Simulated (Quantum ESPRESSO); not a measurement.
# Fowler-Nordheim injection into rock-salt KF along [001]: slope, current and apparent tunnelling mass

## Problem

A crystalline film of potassium fluoride, in the rock-salt structure with a = 5.338 Å, lies on a metal contact with its cube axis [001] along the field. The contact injects electrons from a Fermi level at a chosen depth Φ below the conduction edge, at zero parallel momentum. Leakage through such an insulator is commonly plotted as ln(J/F²) against 1/F, and the slope is turned into a tunnelling mass. The question is what this mass means for KF.

| quantity | symbol | value | unit | origin |
| --- | --- | --- | --- | --- |
| gap between the two band edges, from the levels of the ground-state run; both lie at this parallel wavevector | E_g | 5.809 | eV | computed [1] |
| energy above the conduction edge of a propagating state of the lightest conduction band | δ_c | 0.1914 | eV | computed [2] |
| its wavevector along the normal, counted from the extremum at the zone centre | k_c | 0.1667 | 1/Å | computed [2] |
| barrier: conduction edge above the injecting Fermi level | Φ | 1.609 | eV | chosen condition |
| field in the film | F | 3.6 | MV/cm | chosen condition |
| smallest decay constant among the other parallel wavevectors computed, at (0.25, 0), 1.61 eV under this conduction edge | κ_other | 0.494 | 1/Å | computed [2] |
| decay constant of the branch treated, same energy | κ_this | 0.399 | 1/Å | computed [2] |

[1] Computed: Quantum ESPRESSO 7.5, plane-wave DFT, LDA, GBRV ultrasoft pseudopotentials.

[2] Computed: Quantum ESPRESSO 7.5, complex band structure by pwcond; plane-wave DFT, LDA, GBRV ultrasoft pseudopotentials.

Constants: ħ^2/2m_0 = 3.81 eV Å²; e = 1.6022×10⁻¹⁹ C; h = 6.6261×10⁻³⁴ J s.

(a) Find the conduction mass at the band edge, and from it the slope B of the Fowler-Nordheim plot.

(b) How thick must the film be for this kind of tunnelling at the chosen field, and what current density flows?

(c) Replace the parabolic band by the computed decay constants. What slope follows, and what mass would a parabolic fit return?

(d) Why do the two slopes differ, and which input limits the accuracy?

## Solution

### The exponent of a triangular barrier

The field tilts the conduction edge, so that an electron at the Fermi level meets the barrier Φ − eFz, which ends at z = Φ/eF. In the WKB approximation the transmission is exp(−2∫κ dz). With the depth ε below the local edge as variable, dz = dε/eF in magnitude, and the exponent becomes

2∫κ dz = (2/eF) ∫₀^Φ κ(ε) dε

For a parabolic band κ = √(2m_c ε)/ħ, and the exponent is B/F with

B = 4√(2m_c) Φ^(3/2) / (3ħe)

### The mass at the conduction edge

The mass comes from a propagating state slightly above the edge, where the band is no longer quite parabolic. Let two bands, with edges at 0 and −E_g, be coupled by a term Pk. Their energies obey E(E + E_g) = P²k². Fixing P² by the mass at the edge gives

ħ²k²/2m_c = E(1 + E/E_g)

This drops the free-electron term and all remote bands, an omission tested below. At E = δ_c,

m_c/m₀ = (ħ²/2m₀) k_c² / [δ_c(1 + δ_c/E_g)]

= 3.8100 × 0.1667² / [0.1914 × (1 + 0.1914/5.809)] = 0.5355

### Slope, width and current

With 1 V/Å = 100 MV/cm, the slope is

B = (4/3) × √(0.5355/3.8100) × 1.609^(3/2) × 100 = 102.0 MV/cm

The triangle has the width

w = Φ/eF = (1.609/3.600) × 100 = 44.7 Å

The film must be thicker than this; in a thinner one the electron tunnels directly through a trapezoid.

For the prefactor, the emitter is taken as a free-electron metal at zero temperature. Electrons with normal energy E_z strike the contact at the rate m₀(E_F − E_z)/(2π²ħ³) per unit area and energy. The transmission is assumed to depend on E_z alone, and its exponent is expanded to first order about the Fermi level:

T ≈ exp[−B/F − (E_F − E_z)/d], d = ħeF / (2√(2m_cΦ))

The sum over the supply yields a factor d², hence

J = A F² exp(−B/F), A = e³m₀ / (8πh m_c Φ)

With Φ in volts, one factor e cancels:

A = (1.6022×10⁻¹⁹)² / (8π × 6.6261×10⁻³⁴ × 1.609 × 0.5355) = 1.789×10⁻⁶ A/V²

J = 1.789×10⁻⁶ × (3.600×10⁶)² × exp(−102.0/3.600) = 1.15×10⁻⁵ A/cm²

### The computed evanescent branch

The complex band structure gives κ(ε) without assuming a parabola.

The computed evanescent branch under the conduction edge (computed: Quantum ESPRESSO 7.5, complex band structure by pwcond; plane-wave DFT, LDA, GBRV ultrasoft pseudopotentials):

| depth below the edge (eV) | κ (1/Å) |
| --- | --- |
| 0.1090 | 0.1210 |
| 0.4090 | 0.2290 |
| 0.7090 | 0.2920 |
| 1.009 | 0.3380 |
| 1.309 | 0.3730 |
| 1.609 | 0.3990 |

The area under this branch is found with trapezoids between the points. From the edge to the first point κ rises as a square root, so that piece has the area of two thirds of κ times the depth:

I_ref = (2/3) × 0.1210 × 0.1090 + (0.4090 − 0.1090) × (0.1210/2 + 0.2290 + 0.2920 + 0.3380 + 0.3730 + 0.3990/2) = 0.4564 eV/Å

B_ref = 2I_ref/e = 2 × 0.4564 × 100 = 91.28 MV/cm

With the prefactor unchanged, the current is

J_ref = 1.789×10⁻⁶ × (3.600×10⁶)² × exp(−91.28/3.600) = 2.26×10⁻⁴ A/cm²

Since B varies as the root of the mass, a parabolic fit with the correct Φ returns

m_app = 0.5355 × (91.28/102.0)² = 0.429 m₀

| quantity | by hand | reference | unit | hand value less reference |
| --- | --- | --- | --- | --- |
| Fowler-Nordheim slope; reference: WKB over the computed branch | 102.0 | 91.28 (a) | MV/cm | +10.7 (+11.7 %) |
| current density; reference: the same prefactor with the slope of the computed branch | 1.15×10⁻⁵ | 2.26×10⁻⁴ (a) | A/cm² | −2.14×10⁻⁴ (factor 0.051) |

(a) Full calculation, as in [2].

### Why the parabola gives too steep a slope

The reference is the same WKB integral taken over the LDA branch, so the difference measures the parabolic assumption and not the whole theory of injection. The parabola overestimates the slope by 11.7 %, and the exponential turns this into a current about twenty times too small.

The cause is the valence band, which bends the branch below the parabola. Continuing the two-band relation into the gap, with E = −ε and k = iκ, gives

κ² = (2m_c/ħ²) ε(1 − ε/E_g)

The table can test this without knowledge of the mass. From the first point to the last, κ grows by a factor of 3.3. A parabola demands the root of the ratio of depths, about 3.8; the two-band bracket reduces this to 3.3. An error in the edge mass alone would leave the ratio at 3.8.

To first order in ε/E_g, integration multiplies the parabolic slope by 1 − (3/10)Φ/E_g, a reduction of about 8 %. This is most of the difference. Of the small remainder, somewhat less than 1 % of the slope belongs to the reference itself, because trapezoids lie below a curve that bends downwards. A mismatch of some meV between the energy scales of the two runs can shift the slope by about another 1 %.

The fitted mass is therefore an average over the depth of the barrier, about a fifth below the edge mass, and it falls as the barrier rises. Once Φ approaches half the gap, κ levels off and the parabola is no longer a useful guide. The fit also needs a well-known barrier: at a given slope the mass varies as Φ⁻³, so an error of 0.1 eV in Φ changes it by nearly a fifth, as much as the bending does.

### What the current leaves out

Zero parallel momentum is the favourable channel here. At the same energy the smallest decay constant among the other parallel wavevectors computed is 0.494 1/Å, against 0.399 1/Å for this branch. A real contact must still supply states of matching symmetry, which makes the prefactor uncertain by a factor of a few.

The image force also raises the current. For the low optical permittivity of a fluoride, roughly 2, it lowers the top of the barrier by roughly half an eV at this field, enough to raise the current by more than a factor of ten. It affects the slope much less: the image potential falls as 1/z, so its contribution to the exponent depends only weakly on the width of the triangle, and hence on the field. The thermal tail of the Fermi function adds some further current.

### The limiting input

The accuracy is limited by the mass, and behind it by the LDA gap. The slope varies as √m_c. An increase of 10 % in the mass raises B by 5 % and cuts the current by a factor of between four and five.

For strongly ionic fluorides, LDA gaps typically fall short of the quasiparticle gap by roughly 40 %. If the coupling P stays fixed, the two-band mass is proportional to E_g, and B then varies as √E_g. Correcting the gap could thus raise the slope by up to about 30 % and lower the current by three to four orders of magnitude; contributions to the mass that do not depend on this gap would weaken the effect. Most of this shift is common to both slopes, although the bending itself, proportional to Φ/E_g, would become smaller. The slope from the computed branch is thus a fair estimate for a real film, with a probable bias towards low values, while the absolute current is not a prediction for a real contact.

Measured cost of this study's runs, whether or not they are used above (LDA, KF, 4 atoms), all on 2 MPI ranks of Intel Xeon Platinum 8375C at 2.90GHz (Ice Lake), shared host:

| program | run | k-mesh | cutoff | wall time |
| --- | --- | --- | --- | --- |
| Quantum ESPRESSO's pw.x | SCF | 6×6×6 | 40 Ry | 14 s |
| Quantum ESPRESSO's pwcond.x | complex bands | – | – | 77 s |

Each time is that of one step. Some steps read the files of earlier runs, which need not all be listed here.
